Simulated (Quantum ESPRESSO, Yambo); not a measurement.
# Quasiparticle gap of BP (honeycomb monolayer) in Yambo, part 2 of 2

Aim: the G0W0 gap of BP (honeycomb monolayer) on PBE, step by step.

Quantum ESPRESSO 7.5 and Yambo 5.3.0; PBE and many-body steps on it, plane waves. Known limits of the many-body steps: not at the basis limit.

So far. Step 3 (Bands along the symmetry lines): The gap is 0.899 eV, as in the run before at this level. Step 4 (Empty states on the mesh, 9×9×1 mesh, 119 bands): On this mesh the gap is 0.899 eV.

### 5. Conversion and set-up

This step: Yambo 5.3.0; conversion and set-up on PBE, plane waves, norm-conserving pseudopotentials.

The states are converted to the many-body program's format and the q mesh is built.

Launch:

```
> (cd o/x.save; p2y > p2y.log; mv SAVE ../..); yambo > setup.log
```

Log:

```text
 Yambo, version 5.3.0

 [02] CORE Variables Setup
 =========================

  [02.01] Unit cells
  ==================

  Cell kind             :  HCP
  Atoms in the cell     :  B  P
  number of B  atoms    :  1
  number of P  atoms    :  1

  List of atomic masses
  Mass of B     :  10.81000
  Mass of P     :  30.97400

  List of atomic coordinates    : [cc]
  B1       : -0.49256E-09   3.5055       13.228      order 1
  P1       :   3.03585   1.75275  13.22808  order 2

  Alat factors          :   6.07170   5.25824  26.45617 [a.u.]
  Direct lattice volume :  844.6515 [a.u.]
  Direct lattice vectors:  A[ 1 ]  A[ 2 ]  A[ 3 ]
   A[ 1 ]:   1.0000      0.71877E-10   0.0000      [iru]
    6.0717      0.37795E-09   0.0000      [cc]
   A[ 2 ]: -0.500000  1.000000  0.000000  [iru]
  -3.035848  5.258243  0.000000  [cc]
   A[ 3 ]:  0.000000  0.000000  1.000000  [iru]
    0.00000   0.00000  26.45617  [cc]

  Recip. lattice volume :  0.293672 [a.u.]
  Recip. lattice vectors:  B[ 1 ]  B[ 2 ]  B[ 3 ]
   B[ 1 ]:  1.000000  0.500000  0.000000  [iku]
   1.034832  0.597461 -0.000000  [cc]
   B[ 2 ]: -0.71877E-10   1.0000       0.0000      [iku]
  -0.74380E-10   1.1949       0.0000      [cc]
   B[ 3 ]:  0.000000  0.000000  1.000000  [iku]
   0.000000 -0.000000  0.237494  [cc]

  [02.02] Symmetries
  ==================

  Inversion symmetry    : yes
  Spatial inversion     : no
  Inversion index       :  13
  K-space Time-reversal : yes
  Magnetic symmetries   : no
  Time-reversal derived K-space symmetries:  13  24
  Group table correct   : yes
  Symmetries units      :  [cc]

   [S  1]:   1.0000     -0.10876E-26   0.0000      0.16444E-16   1.0000       0.0000       0.0000       0.0000       1.0000
   [S  2]:  -1.0000     -0.12449E-09   0.0000     -0.10781E-09   1.0000       0.0000       0.0000       0.0000      -1.0000
   [S  3]: -0.500000  0.866025  0.000000 -0.866025 -0.500000  0.000000  0.000000  0.000000  1.000000
[...]
[S  9]: -0.500000 -0.866025  0.000000  0.866025 -0.500000  0.000000  0.000000  0.000000 -1.000000
   [S 10]: -0.500000  0.866025  0.000000 -0.866025 -0.500000  0.000000  0.000000  0.000000 -1.000000
     [... 12 further rows ...]
   [S*23]: -0.500000 -0.866025 -0.000000 -0.866025  0.500000 -0.000000 -0.000000 -0.000000 -1.000000
   [S*24]: -0.500000  0.866025 -0.000000  0.866025  0.500000 -0.000000 -0.000000 -0.000000 -1.000000

  [02.03] Reciprocal space
  ========================

  nG shells         :  3110
  nG charge         :   63979
  nG WFs            :  10039
  nC WFs            :   8046
  G-vecs. in first 80 shells:  [ Number ]
     1    3    5    7    9   11   17   29   41
    53   55   67   69   81   93   95  107  113
   125  137  139  151  163  175  177  189  195
[...]
787   799   801   825   837   849   861   873
  ...
  Shell energy in first 80 shells:  [ mHa ]
[...]
WF components:   7899
  K [ 2]         [rlu]:  0.16784E-26  0.11111       0.0000
         WF components:   7938
  K [ 3]         [rlu]:  0.33569E-26  0.22222       0.0000
         WF components:   7980
[...]
K [ 8]         [rlu]:  0.111111  0.333333  0.000000
[...]
K [ 9]         [rlu]:  0.111111  0.444444  0.000000
[...]
K [10]         [rlu]:  0.222222  0.222222  0.000000
[...]
K [11]         [rlu]:  0.222222  0.333333  0.000000
         WF components:   8013
  K [12]         [rlu]:  0.333333  0.333333  0.000000
         WF components:   8046

  [02.05] Energies & Occupations
  ==============================

  [X] === General ===
  [X] Electronic Temperature                        :  0.000000  0.000000 [eV K]
  [X] Bosonic    Temperature                        :  0.000000  0.000000 [eV K]
  [X] Finite Temperature mode                       : no
  [X] El. density                                   :  0.63916E+23 [cm-3]
  [X] Fermi Level                                   : -2.490705 [eV]

  [X] === Gaps and Widths ===
  [X] Conduction Band Min                           :  0.898596 [eV]
  [X] Valence Band Max                              :  0.000000 [eV]
  [X] Filled Bands                                  :   4
  [X] Empty Bands                                   :    5  119
  [X] Direct Gap                                    :  0.898596 [eV]
  [X] Direct Gap localized at k                     :  12
  [X] Indirect Gap                                  :  0.898596 [eV]
  [X] Indirect Gap between kpts                     :  12  12
  [X] Last valence band width                       :  2.750236 [eV]
  [X] 1st conduction band width                     :  3.404645 [eV]

  E @ K [ 1]:  [eV]
  -13.68544  -4.13785  -1.66564  -1.66564   3.75802   4.65613   4.65613   5.07504
  occ @ K [ 1]
[...]
E @ K [ 2]:  [eV]
[...]
occ @ K [ 2]
[...]
E @ K [ 3]:  [eV]
[...]
occ @ K [ 3]
[...]
E @ K [ 8]:  [eV]
[...]
occ @ K [ 8]
[...]
E @ K [ 9]:  [eV]
[...]
occ @ K [ 9]
[...]
E @ K [10]:  [eV]
[...]
occ @ K [10]
[...]
E @ K [11]:  [eV]
[...]
occ @ K [11]
[...]
E @ K [12]:  [eV]
  -10.26451  -7.90812  -6.26471   0.00000   0.89860   6.39672   7.27228   8.46021
  occ @ K [12]
   2.000000  2.000000  2.000000  2.000000  0.000000  0.000000  0.000000  0.000000

 [03] Transferred momenta grid and indexing
 ==========================================

 IBZ Q-points                                      :  12
 BZ  Q-points                                      :   81

 K/Q-points units:
 rlu = crystal or reduced units; cc = cartesian coordinates; iku = interal k-units

 Q [ 1]         [rlu]:  0.000000  0.000000  0.000000
 Q [ 2]         [rlu]:  0.21098E-17  0.11111       0.0000
 Q [ 3]         [rlu]:  0.42196E-17  0.22222       0.0000
[...]
Q [ 8]         [rlu]:  0.111111  0.333333  0.000000
 Q [ 9]         [rlu]:  0.111111  0.444444  0.000000
 Q [10]         [rlu]:  0.222222  0.222222  0.000000
 Q [11]         [rlu]:  0.222222  0.333333  0.000000
 Q [12]         [rlu]:  0.333333  0.333333  0.000000

  [03.01] X indexes
  =================

   [03.01.01] Sigma indexes
   ========================

 [06] Game Over & Game summary
```

### 6. Screening and self-energy, 9×9×1 mesh, 119 bands, screening to 176.9 eV

G0W0 replaces the xc potential by the self-energy, built once from these orbitals. Only a window of levels is corrected, while the sums run over the empty bands that the input names.

This step: G0W0 on PBE, plane waves, norm-conserving pseudopotentials.

Input file gw1.in:

```
HF_and_locXC
gw0
dyson
ppa
em1d
rim_cut
rim_w
RandQpts= 3000000
RandGvec= 100 RL
CUTGeo= "slab z"
RandGvecW= 9 RL
EXXRLvcs= 68 Ry
VXCRLvcs= 272 Ry
Chimod= "HARTREE"
% BndsRnXp
 1 | 119 |
%
NGsBlkXp= 13 Ry
% LongDrXp
 1 | 1 | 0 |
%
% GbndRnge
 1 | 119 |
%
DysSolver= "n"
ExtendOut
PPAPntXp= 27.21138 eV
% QPkrange
 1 | 12 | 3 | 7 |
%
```

Launch:

```
> OMP_NUM_THREADS=1 mpirun -n 4 yambo -F gw1.in -J gw1 -C gw1 > gw1.log
```

Log:

```text
 Yambo, version 5.3.0

 [02] CORE Variables Setup
 =========================

  [... cell, symmetries and grids as in the set-up ...]

  [02.05] Energies & Occupations
  ==============================

  [X] === General ===
  [X] Electronic Temperature                        :  0.000000  0.000000 [eV K]
  [X] Bosonic    Temperature                        :  0.000000  0.000000 [eV K]
  [X] Finite Temperature mode                       : no
  [X] El. density                                   :  0.63916E+23 [cm-3]
  [X] Fermi Level                                   : -2.490705 [eV]

  [X] === Gaps and Widths ===
  [X] Conduction Band Min                           :  0.898596 [eV]
  [X] Valence Band Max                              :  0.000000 [eV]
  [X] Filled Bands                                  :   4
  [X] Empty Bands                                   :    5  119
  [X] Direct Gap                                    :  0.898596 [eV]
  [X] Direct Gap localized at k                     :  12
  [X] Indirect Gap                                  :  0.898596 [eV]
  [X] Indirect Gap between kpts                     :  12  12
  [X] Last valence band width                       :  2.750236 [eV]
  [X] 1st conduction band width                     :  3.404645 [eV]

 [03] Transferred momenta grid and indexing
 ==========================================

 IBZ Q-points                                      :  12
 BZ  Q-points                                      :   81

 K/Q-points units:
 rlu = crystal or reduced units; cc = cartesian coordinates; iku = interal k-units

 Q [ 1]         [rlu]:  0.000000  0.000000  0.000000
 Q [ 2]         [rlu]:  0.21098E-17  0.11111       0.0000
 Q [ 3]         [rlu]:  0.42196E-17  0.22222       0.0000
 Q [ 4]         [rlu]:  0.63294E-17  0.33333       0.0000
 Q [ 5]         [rlu]:  0.84392E-17  0.44444       0.0000
 Q [ 6]         [rlu]:  0.111111  0.111111  0.000000
 Q [ 7]         [rlu]:  0.111111  0.222222  0.000000
 Q [ 8]         [rlu]:  0.111111  0.333333  0.000000
 Q [ 9]         [rlu]:  0.111111  0.444444  0.000000
 Q [10]         [rlu]:  0.222222  0.222222  0.000000
 Q [11]         [rlu]:  0.222222  0.333333  0.000000
 Q [12]         [rlu]:  0.333333  0.333333  0.000000

 [04] Coloumb potential Random Integration (RIM)
 ===============================================

 Performing RIM of v_slab

  [04.01] RIM initialization
  ==========================

  * Diagonal components only detected *

  8 x (sBL volume)        :  0.029005 [a.u.]
  sBZ random points       :  3000000
  Points outside the sBZ  :  24001124
  RL volume               :  0.293672 [a.u.]
  Integrated volume       :  0.293658 [a.u.]

  [04.02] RIM integrals
  =====================

  Gamma point sphere radius             :  0.031175 [a.u.]
  Points outside the sphere             :  2398760
  [Int_sBZ(q=0) 1/q^2]*(Vol_sBZ)^(-1/3) =:  7.241914
                                 should be <:  7.795600

  Summary of Coulomb integrals for non-metallic bands |Q|[au] RIM/Bare

  Q [1] 0.100000E-4 0.928975 * Q [2] 0.132769 0.899213
  Q [6] 0.229963 0.987876 * Q [3] 0.265538 0.999048
  Q [7] 0.351274 1.008890 * Q [4] 0.398307 1.009723
  Q [10] 0.459925 1.009142 * Q [8] 0.478705 1.008838
  Q [5] 0.531076 1.007832 * Q [11] 0.578727 1.006894
  Q [9] 0.608424 1.006371 * Q [12] 0.689888 1.005094
  Non-periodic chartesian directions : none
  Optical renormalization            :  26.45617 [au]
  Polarizability dimension           : length

 [05] Coloumb potential CutOffslab
 =================================

 Cut directionsZ
 Slab Cutoff:Z
 Symmetry test passed : yes

 [06] Dipoles
 ============

  [06.01] Setup: observables and procedures
  =========================================

 [07] Dynamic Dielectric Matrix (PPA)
 ====================================

 [WR./gw1//ndb.pp]---------------------------------------------------------------
  Brillouin Zone Q/K grids (IBZ/BZ)                :   12   81   12   81
  RL vectors                                       :  10053 [WF]
  Coulomb cutoff potential                         : slab z
  Electronic Temperature                           :  0.000000 [K]
  Bosonic    Temperature                           :  0.000000 [K]
  PPA    diel. fun.  energies                      : Perdew, Burke & Ernzerhof(X)+Perdew, Burke & Ernzerhof(C)
  wavefunctions                                    : Perdew, Burke & Ernzerhof(X)+Perdew, Burke & Ernzerhof(C)
  Global Gauge                                     : length
  X matrix size                                    :   703
  X band range                                     :    1  119
  X e/h energy range                               : -1.000000 -1.000000 [eV]
  X Time ordering                                  : R
  X Hxc Kernel                                     : HARTREE
  X Drude frequency                                :  0.000000  0.000000
  X poles                                          :  100.0000 [o/o]
  RL vectors in the sum                            :  10053
  [r,Vnl] included                                 : yes
  Field direction                                  :  0.707107E-5  0.707107E-5   0.00000
  BZ energy Double Grid                            : no
  BZ energy DbGd points                            : 0
  BZ Q point size factor                           : -1.000000
  X Optical Averaged directions                    : none

 [08] Local Exchange-Correlation + Non-Local Fock
 ================================================

 [VXC] Plane waves :   63979
 [EXS] Plane waves :   7923

 QP @ state[ 1 ] K range:   1  12
 QP @ state[ 1 ] b range:   3   7

 [xc] Functional : Perdew, Burke & Ernzerhof(X)+Perdew, Burke & Ernzerhof(C)
 [xc] LIBXC used to calculate xc functional
  PP Number of Atomic Species                      :  2
  NLCC RL compoments                               :   63979
  PP Number of Atomic Species                      :  2
  NLCC RL compoments                               :   63979

 [xc] E_xc :  -2.750792 [Ha]
      E_xc :  -5.501584 [Ry]

  Local XC kind (lXC) : Perdew, Burke & Ernzerhof(X)+Perdew, Burke & Ernzerhof(C)
  Non-Local XC kind (nlXC) : Hartree-Fock

  Corrections @ K [1] :  [eV]
 <3|nlXC|3> = -16.22386  0.38781E-17 <3|lXC|3> = -13.53967 -0.18882E-15
 <4|nlXC|4> = -16.22386  0.60312E-17 <4|lXC|4> = -13.53967  0.81216E-31
 <5|nlXC|5> = -1.494054  0.33012E-18 <5|lXC|5> = -4.000691 -0.27045E-24
 <6|nlXC|6> = -6.554428 -0.15598E-17 <6|lXC|6> = -11.86837  0.12866E-31
 <7|nlXC|7> = -6.554425  0.35293E-18 <7|lXC|7> = -11.86837  0.18882E-15

  Corrections @ K [2] :  [eV]
 <3|nlXC|3> = -16.32947 -0.12278E-16 <3|lXC|3> = -13.30932 -0.18882E-15
 <4|nlXC|4> = -16.20737  0.11174E-17 <4|lXC|4> = -13.41383  0.23602E-16
 <5|nlXC|5> = -2.138452  0.17015E-19 <5|lXC|5> = -5.022850  0.28323E-15
 <6|nlXC|6> = -5.722905 -0.89407E-18 <6|lXC|6> = -10.53678 -0.18244E-24
 <7|nlXC|7> = -0.422090 -0.14149E-18 <7|lXC|7> = -2.017397 -0.40213E-25

  Corrections @ K [3] :  [eV]
[...]
Corrections @ K [4] :  [eV]
[...]
Corrections @ K [5] :  [eV]
[...]
[... 6 further k-points ...]
  Corrections @ K [12] :  [eV]
 <3|nlXC|3> = -16.44268 -0.76599E-17 <3|lXC|3> = -12.01355 -0.70806E-16
 <4|nlXC|4> = -11.79140  0.12989E-17 <4|lXC|4> = -10.93849  0.12901E-31
 <5|nlXC|5> = -7.386307  0.10075E-16 <5|lXC|5> = -10.58338  0.94408E-16
 <6|nlXC|6> = -3.308432 -0.34060E-18 <6|lXC|6> = -7.644515 -0.30427E-28
 <7|nlXC|7> = -4.993633 -0.40682E-18 <7|lXC|7> = -10.95073  0.94408E-16

  [08.01] Hartree-Fock occupations report
  =======================================

  [Hartree-Fock] === General ===
  [Hartree-Fock] Electronic Temperature             :  0.000000  0.000000 [eV K]
  [Hartree-Fock] Bosonic    Temperature             :  0.000000  0.000000 [eV K]
  [Hartree-Fock] Finite Temperature mode            : no
  [Hartree-Fock] El. density                        :  0.63916E+23 [cm-3]
  [Hartree-Fock] Fermi Level                        : -2.490705 [eV]

  [Hartree-Fock] === Gaps and Widths ===
  [Hartree-Fock] Conduction Band Min                :  4.095669 [eV]
  [Hartree-Fock] Valence Band Max                   : -0.852913 [eV]
  [Hartree-Fock] Filled Bands                       :   4
  [Hartree-Fock] Empty Bands                        :    5  119
  [Hartree-Fock] Direct Gap                         :  4.948582 [eV]
  [Hartree-Fock] Direct Gap localized at k          :  12
  [Hartree-Fock] Indirect Gap                       :  4.948582 [eV]
  [Hartree-Fock] Indirect Gap between kpts          :  12  12
  [Hartree-Fock] Last valence band width            :  4.902584 [eV]
  [Hartree-Fock] 1st conduction band width          :  5.353838 [eV]

 [09] Dyson equation: Newton solver
 ==================================

  [09.01] RIM-W interpolation
  ===========================

  [WARNING] RIM-W works only for 2D semiconductors with slab cutoff
  Found compatible q grid: 2D
  q_min[ 1 ]:  0.11111      0.63699E-12   0.0000     [rlu]
   0.111111  0.055556  0.000000 [iku]
  q_min[ 2 ]:  0.21098E-17  0.11111       0.0000     [rlu]
  -0.79863E-11  0.11111       0.0000     [iku]
  G-vectors :   9
  G-vectors loaded:   61
  Number of interpolated frequencies:  2

  Evaluating coefficients q = 0
  Evaluating coefficients q = 0

  [09.02] RIM-W integrals
  =======================

  8 x (sBL volume)        :  0.029005 [a.u.]
  sBZ random points       :  3000000
  Points outside the sBZ  :  24001124
  RL volume               :  0.293672 [a.u.]
  Integrated volume       :  0.293658 [a.u.]

  [09.03] RIM integrals
  =====================

  Comparison between head Wc = W - v averages: < Wc > [au] RIM-W/RIM

   < -Wc [Q = 1] > 0.282662E-1 0.454275E-4 * < -Wc [Q = 2] > 0.004782 0.004661
   < -Wc [Q = 3] > 0.946717E-3 0.928179E-3 * < -Wc [Q = 4] > 0.323626E-3 0.319891E-3
   < -Wc [Q = 5] > 0.145603E-3 0.144505E-3 * < -Wc [Q = 6] > 0.001358 0.001325
   < -Wc [Q = 7] > 0.452521E-3 0.446071E-3 * < -Wc [Q = 8] > 0.194571E-3 0.192908E-3
   < -Wc [Q = 9] > 0.990890E-4 0.985307E-4 * < -Wc [Q = 10] > 0.216628E-3 0.214576E-3
   < -Wc [Q = 11] > 0.114331E-3 0.113658E-3 * < -Wc [Q = 12] > 0.693608E-4 0.690779E-4

  Comparison between head Wc = W - v averages: < Wc > [au] RIM-W/RIM

   < -Wc [G = 1,G`=0] > 0.282662E-1 0.454275E-4 * < -Wc [G = 2,G`=0] >-0.001299 0.000000
   < -Wc [G = 3,G`=0] >-0.001299 0.000000 * < -Wc [G = 4,G`=0] > 0.731550E-4  0.00000
   < -Wc [G = 5,G`=0] > 0.731550E-4  0.00000 * < -Wc [G = 6,G`=0] >-0.279798E-4  0.00000
   < -Wc [G = 7,G`=0] >-0.279798E-4  0.00000 * < -Wc [G = 8,G`=0] >-0.358709E-5  0.00000
   < -Wc [G = 9,G`=0] >-0.358709E-5  0.00000

 [10] G0W0 (W PPA)
 =================

 [  GW  ] Bands range     :    1  119
 [GW/PPA] G damping       :  0.100000 [eV]

 QP @ state[ 1 ] K range:   1  12
 QP @ state[ 1 ] b range:   3   7

  Sc/G bands                                       :    1  119
  Sc/G damping                                     :  0.100000 ev
  Sc bands terminator                              : no
  Sx RL components                                 :   7923

  QP @ state[ 1 ] K range                          :   1  12
  QP @ state[ 1 ] b range                          :   3   7
  GF energies kind                                 : Perdew, Burke & Ernzerhof(X)+Perdew, Burke & Ernzerhof(C)
  GF WF`s kind                                     : Perdew, Burke & Ernzerhof(X)+Perdew, Burke & Ernzerhof(C)
  Xs energies kind                                 : Perdew, Burke & Ernzerhof(X)+Perdew, Burke & Ernzerhof(C)
  Xs WF`s kind                                     : Perdew, Burke & Ernzerhof(X)+Perdew, Burke & Ernzerhof(C)

 [14] Game Over & Game summary
```

Numbers from this step:

```
G0W0 gap on the mesh                         : 1.922 eV
starting gap on the mesh                     : 0.8986 eV
k of the valence top                         : 0.3333, 0.3333, 0
k of the conduction bottom                   : 0.3333, 0.3333, 0
least direct G0W0 gap on the computed points : 1.922 eV
Z at the valence top                         : 0.7180
Z at the conduction bottom                   : 0.7183
```

The gap on the mesh goes from 0.90 eV to 1.92 eV, a correction of +1.02 eV.

Limits: finite bands, cutoff and mesh. v1 is the top filled band, c1 the lowest empty one. The levels before and after the correction (eV, zero at the valence-band top of each column):

```
           conduction bottom  valence top
Kohn-Sham               0.90         0.00
     G0W0               1.92         0.00
```

```
                        level  energy (eV)
Kohn-Sham  (0.333 0.333 0) v2       -6.265
Kohn-Sham  (0.333 0.333 0) v1        0.000
Kohn-Sham  (0.333 0.333 0) c1        0.899
Kohn-Sham  (0.333 0.333 0) c2        6.397
Kohn-Sham  (0.333 0.333 0) c3        7.272
     G0W0  (0.333 0.333 0) v2       -6.435
     G0W0  (0.333 0.333 0) v1        0.000
     G0W0  (0.333 0.333 0) c1        1.922
     G0W0  (0.333 0.333 0) c2        7.338
     G0W0  (0.333 0.333 0) c3        8.620
```

### 7. Where the time went

Times are wall times on the hardware named with each run, good to a factor of about two.

```
                          step    time  memory (GiB)
                  ground state   6.5 s          0.39
bands along the symmetry lines   4.3 s          0.31
      empty states on the mesh    23 s           0.6
```

### 8. Summary of results

| Item | Value |
| --- | --- |
| PBE gap | 0.90 eV, direct |
| G0W0 gap on the mesh | 1.92 eV |
| GW settings | 9×9×1 mesh, 119 bands, screening to 176.9 eV, Godby-Needs plasmon pole |
| known limits | not at the basis limit |

G0W0 moves the gap on the mesh from 0.90 eV to 1.92 eV (+1.02 eV), with Z of 0.72 and 0.72 at the edges. The dearest step here is «screening and self-energy». Bands and cutoff are finite, so the gap is not at the basis limit. The miss can reach some tenths of an eV and take either sign; the mesh is an error of its own.

[Paths, hosts, dates, memory and timing lines, banners, echoed tables and standing remarks are left out of the program output.]

[Logs are printed without paths, hosts, clocks, repeated set-up lines and the standing remarks that a program may print on its own settings, such as how far it seeks lower states.]

[Runs of the session that timed out or met a known fault of the program may be left out.]

[Hosts, paths, dates, database ids (printed as entryN), source tags and the programs' standing remarks are cut or masked in the printed files.]
